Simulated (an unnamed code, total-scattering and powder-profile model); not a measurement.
## Cell from a noisy scan: Fe3CuP4

Simulated profile: kinematic lines, pseudo-Voigt shape with a Gaussian part from the instrument and a Lorentzian part 0.9λ/(D cos θ) + 4ε tan θ from the sample; no absorption or asymmetry.

Set-up: Cu Kα1 X-rays, λ = 1.5406 Å; 5° to 45° in steps of 0.013°; instrument width H² = U tan²θ + V tan θ + W with U = 0.0254, V = -0.00757, W = 0.00978 deg²; strongest peak 100000 counts, Poisson noise, background 1 % of it at low angle. The phase is pure Fe3CuP4. The structure is made up (other elements in a known structure type) and was relaxed with DFT (PBEsol) in that symmetry; it need not be stable. Peaks picked from the smoothed scan:

```tsv
2θ (°)	height	FWHM (°)
23.749	5.9	0.100
24.013	7.5	0.104
31.540	100.0	0.107
32.024	29.5	0.105
32.570	0.8	0.091
35.932	28.6	0.109
36.327	27.6	0.109
36.509	15.1	0.078
36.664	9.0	0.065
37.025	13.2	0.109
39.663	2.3	0.113
```

Picked widths are read at half the prominence, so those of peaks with close neighbours or at the end of the range are artefacts.

Q: What cell do the peaks give, and how far can it be trusted?

On monoclinic axes (1/d² = h²a*² + k²b*² + l²c*² + 2hl a*c* cos β*) the peaks free of neighbours at other d are 23.749° = 1 0 -1, 24.013° = 101, 31.540° = 011, 32.024° = 002, 35.932° = 200, 37.025° = 102, 39.663° = 201. Least squares on the picked positions gives a = 4.9949 Å, b = 3.2894 Å, c = 5.5854 Å, β = 90.63°, r.m.s. 0.0002° in 2θ. The other picked peaks are weak, overlap or lie at the end of the range, and are left out of the fit.

The simulation used a = 4.9948 Å, b = 3.2894 Å, c = 5.5854 Å, β = 90.63° in Pm, with microstrain 0.0002; 15 lines above 0.2 % of the strongest lie in the range and 11 maxima were picked. The fitted edges miss the true ones by up to 0.0001 Å.

In the true structure no condition holds for general hkl: the lattice is primitive. The space group sets no further condition on zones or rows. Absences alone leave P2, Pm and P2/m; intensities must choose among them. The listed lines don't settle it: they also obey conditions that the true group lacks (for one, 0k0: k=2n), since the lines that break them are weak, overlapped or out of range. Groups such as P2_1 and P2_1/m, each with conditions of its own, can't be excluded from this list.

Cost of the run (unnamed code, cell relaxation, PBEsol, spin-polarised, Fe3CuP4, 8 atoms, k-mesh 5×8×5, cutoff 420 eV): 3 min of wall time on 4 threads of Intel Xeon Platinum 8488C (Sapphire Rapids), shared host.

[Logs are printed without paths, hosts, clocks, repeated set-up lines and the standing remarks that a program may print on its own settings, such as how far it seeks lower states.]

[A formula made up here can match a known compound.]
